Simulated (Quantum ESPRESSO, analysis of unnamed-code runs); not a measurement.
# Force constant and deuterium shift of the C–H stretch at the neutral NVH defect in diamond

Hydrogen built into nitrogen-containing diamond can settle in a vacancy beside a nitrogen atom, forming the NVH defect. Its stretching vibration should appear as an infrared line far above the lattice vibrations. The usual proof that such a line belongs to hydrogen is to grow the crystal with deuterium and see where the line goes. Three things are asked here: how stiff the bond is, what mass recoils against the hydrogen, and where the deuterium line should be sought.

The frequencies, the amplitude share and the bond length below are computed for the neutral defect in a 64-site cell.

| quantity | symbol | value | unit | origin |
| --- | --- | --- | --- | --- |
| local mode | $\tilde\nu_1$ | 3309.5 | cm⁻¹ | computed [1] |
| highest mode carried mainly by host atoms among the displaced ones | $\tilde\nu_h$ | 1088 | cm⁻¹ | computed [1] |
| share of the squared mass-weighted amplitude on the H atom | $p$ | 0.927 | – | computed [1] |
| its mass in the calculation | $m_1$ | 1.0080 | u | tabulated atomic mass |
| mass of the new isotope | $m_2$ | 2.0141 | u | tabulated isotope mass |
| mass of a nearest neighbour, C (1 within 12 % of the shortest distance) | $M$ | 12.01 | u | tabulated atomic mass |
| shortest distance to a neighbour | $d$ | 1.068 | Å | computed [2] |

[1] Computed: Quantum ESPRESSO 7.5, plane-wave DFT, PBE, GBRV 1.5 PBE potentials; harmonic modes of the atoms near the defect from central differences of forces, the other atoms held.

[2] Computed: Quantum ESPRESSO 7.5, plane-wave DFT, PBE, GBRV 1.5 PBE potentials; relaxation of all atoms of a defect supercell at fixed charge in a uniform background.

Constants: $u$ = 1.6605×10⁻²⁷ kg; $c$ = 2.9979×10⁸ m/s.

## A student's solution

> The share $p$ tells how much of the squared displacement is on the hydrogen. The momenta of hydrogen and counter-mass balance, $m_1u_1=\chi M\,u_2$, so
>
> $$p=\frac{u_1^2}{u_1^2+u_2^2}=\frac{(\chi M)^2}{(\chi M)^2+m_1^2},\qquad \chi M=m_1\sqrt{\frac{p}{1-p}}$$
>
> $$\chi M=1.0080\sqrt{\frac{0.927}{1-0.927}}=3.592\ \text{u}$$
>
> This is less than one carbon mass, because the carbon is held by the lattice and only partly takes part. With the same spring, deuterium gives
>
> $$\tilde\nu_2=3309.5\sqrt{\frac{1/2.0141+1/3.592}{1/1.0080+1/3.592}}=2584.7\ \text{cm}^{-1}$$

## Displacement and mass-weighted amplitude

The momentum balance is right, but the first sentence is wrong. The eigenvectors of a dynamical matrix have components $\sqrt{m_i}\,u_i$, not $u_i$. Their squares, $m_iu_i^2$, measure each atom's share of the kinetic energy.

Putting the result back would have exposed the slip. When two bodies have equal and opposite momenta, their kinetic energies are inversely proportional to their masses. A counter-mass of 3.592 u would therefore leave the hydrogen a share of $3.592/(1.0080+3.592)$, about 0.78, and not 0.927. The remark about the partly held carbon made a suspicious number look reasonable.

## Two masses on one spring

Let the hydrogen, of mass $m$, be joined by a spring $k$ to one body of mass $\chi M$ that stands for everything recoiling against it. This replacement is the main approximation; the other is that the forces are harmonic. For motion at angular frequency $\omega$,

$$m\omega^2u_1=k(u_1-u_2),\qquad \chi M\omega^2u_2=k(u_2-u_1)$$

Adding the equations gives $mu_1+\chi Mu_2=0$ for a vibration. Dividing each by its mass and subtracting gives

$$\omega^2=k\left(\frac1m+\frac1{\chi M}\right)=\frac{k}{\mu},\qquad \mu=\frac{m\,\chi M}{m+\chi M}$$

With $u_2=-mu_1/\chi M$, the mass-weighted share is

$$p=\frac{mu_1^2}{mu_1^2+\chi Mu_2^2}=\frac{1}{1+m/\chi M}=\frac{\chi M}{m+\chi M},\qquad \chi M=\frac{pm}{1-p}$$

The force constants do not depend on the isotope. If $\chi M$ is also taken as fixed, $k$ cancels:

$$\tilde\nu_2=\tilde\nu_1\sqrt{\frac{1/m_2+1/\chi M}{1/m_1+1/\chi M}}$$

The limit $\chi\to\infty$ is a rigid cage, and $\chi=1$ is a free C–H molecule.

## Recoil, stiffness and the deuterium line

The counter-mass, alone and in units of one carbon mass, is

$$\chi M=\frac{0.927\times1.0080}{1-0.927}=12.8\ \text{u},\qquad \chi=\frac{12.8}{12.01}=1.07$$

This is what a single bond to one carbon should give. The reduced mass is

$$\mu=\frac{1.0080\times12.8}{1.0080+12.8}=0.9344\ \text{u}$$

For the force constant $k=\mu(2\pi c\tilde\nu_1)^2$, the factor 100 turns cm⁻¹ into m⁻¹:

$$k=0.9344\times1.6605\times10^{-27}\times\left(2\pi\times2.9979\times10^{8}\times100\times3309.5\right)^2=603\ \text{N/m}$$

The student's counter-mass would have made this about a sixth too small. In place of the student's 2584.7 cm⁻¹, the deuterium line becomes

$$\tilde\nu_2=3309.5\sqrt{\frac{1/2.0141+1/12.8}{1/1.0080+1/12.8}}=2425.1\ \text{cm}^{-1}$$

and the ratio of the two lines is $3309.5/2425.1=1.365$. The two limits are

$$\tilde\nu_2^{(0)}=3309.5\sqrt{\frac{1.0080}{2.0141}}=2341.3\ \text{cm}^{-1}$$

$$\tilde\nu_2^{(1)}=3309.5\sqrt{\frac{1.0080\,(2.0141+12.01)}{2.0141\,(1.0080+12.01)}}=2430.1\ \text{cm}^{-1}$$

| step | symbol | value | unit |
| --- | --- | --- | --- |
| effective counter-mass from the share | $\chi M$ | 12.8 | u |
| in units of one neighbour's mass | $\chi$ | 1.07 | – |
| reduced mass | $\mu$ | 0.9344 | u |
| force constant | $k$ | 603 | N/m |
| new isotope, counter-mass from the share | $\tilde\nu_2$ | 2425.1 | cm⁻¹ |
| rigid cage | $\tilde\nu_2^{(0)}$ | 2341.3 | cm⁻¹ |
| free diatomic | $\tilde\nu_2^{(1)}$ | 2430.1 | cm⁻¹ |
| ratio of the two lines | $\tilde\nu_1/\tilde\nu_2$ | 1.365 | – |

## Against the full dynamical matrix

The reference solves the dynamical matrix again with the deuterium mass. It uses the same computed force constants as the estimates, so only the treatment of the masses is tested.

| quantity | estimate | reference | unit | estimate less reference |
| --- | --- | --- | --- | --- |
| counter-mass from the share against the dynamical matrix with the new mass | 2425.1 | 2430.3 (a) | cm⁻¹ | −5.2 |
| rigid cage against the dynamical matrix with the new mass | 2341.3 | 2430.3 (a) | cm⁻¹ | −89 |
| free diatomic against the dynamical matrix with the new mass | 2430.1 | 2430.3 (a) | cm⁻¹ | −0.20 |

(a) Full calculation, as in [1].

The rigid cage is 89 cm⁻¹ too low because it forbids the carbon to recoil. The estimate from the share is 5.2 cm⁻¹ too low, about ten times what the rounding of $p$ can cause. The free molecule agrees with the reference, yet it ignores the lattice.

An exact relation explains this order. For any set of force constants $\Phi_{ij}$,

$$\omega^2=\frac{\sum_{ij}u_i\Phi_{ij}u_j}{\sum_i m_iu_i^2}$$

At a normal mode this quotient is stationary against small changes of the $u_i$. A change of the hydrogen mass therefore acts only through the denominator:

$$\frac{d\omega^2}{dm}=-\omega^2\frac{u_1^2}{\sum_i m_iu_i^2}=-\frac{\omega^2p}{m},\qquad \frac{d\ln\tilde\nu}{d\ln m}=-\frac p2$$

The estimate from the share thus starts from hydrogen with the correct slope. Its miss shows that the light atom's share falls faster with mass than a fixed counter-mass allows. Averaged over the doubling of the mass, the difference in share is only about 0.006.

The free molecule starts with a share $M/(m_1+M)$ of about 0.92, slightly below the computed 0.927, and then also misses the faster fall. Its close hit comes from these two errors cancelling.

## What the recoil says about hydrogen in the vacancy

The faster fall can be argued from the lattice's hold on the carbon. If a spring $K$ ties the carbon to the lattice, its equation becomes

$$M\omega^2u_2=k(u_2-u_1)+Ku_2,\qquad \left(M-\frac{K}{\omega^2}\right)\omega^2u_2=k(u_2-u_1)$$

The effective counter-mass shrinks as the frequency drops. Taking the carbon's own frequency on this spring as roughly $\tilde\nu_h$, the reduction is about a tenth of $M$ for hydrogen and a fifth for deuterium. The sign is right, and the size is ample for a miss of 0.2 %.

This spring alone would put $\chi$ below one, whereas the share gives 1.07. The likely reason is that the hydrogen is also pushed back directly by the nitrogen and the two other carbons around the vacancy, so that less of its recoil passes through the C–H bond. The short bond of 1.068 Å and a force constant above the roughly 500 N/m of ordinary saturated C–H bonds fit this picture of a confined hydrogen. The 603 N/m then belongs to the mode as a whole, cage included, and not to the bond alone.

The deuterium line is therefore expected near 2430 cm⁻¹ in the harmonic approximation, still far above the host-like modes. In a real crystal, anharmonicity usually lowers a C–H stretch by the order of a hundred cm⁻¹ and a C–D stretch by less. That matters more to a search than the 5.2 cm⁻¹ miss of the mass model. If a hydrogen line has been measured, dividing it by 1.365 gives a better starting point, and the deuterium line should lie somewhat above that value.

Wall times in the study that this comes from, which may hold more runs than are used here (Quantum ESPRESSO's pw.x, PBE, cutoff 517 eV), all on 4 MPI ranks of Arm Neoverse V2, shared host:

| run | formula | atoms | k-mesh | runs | wall time |
| --- | --- | --- | --- | --- | --- |
| cell relaxation | C | 2 | 10×10×10 | 1 | 1.8 s |
| relaxation of atoms | HC62N | 64 | – | 1 | 54 s |
| SCF | HC62N | 64 | – | 30 | 6.1 to 7.9 s each |
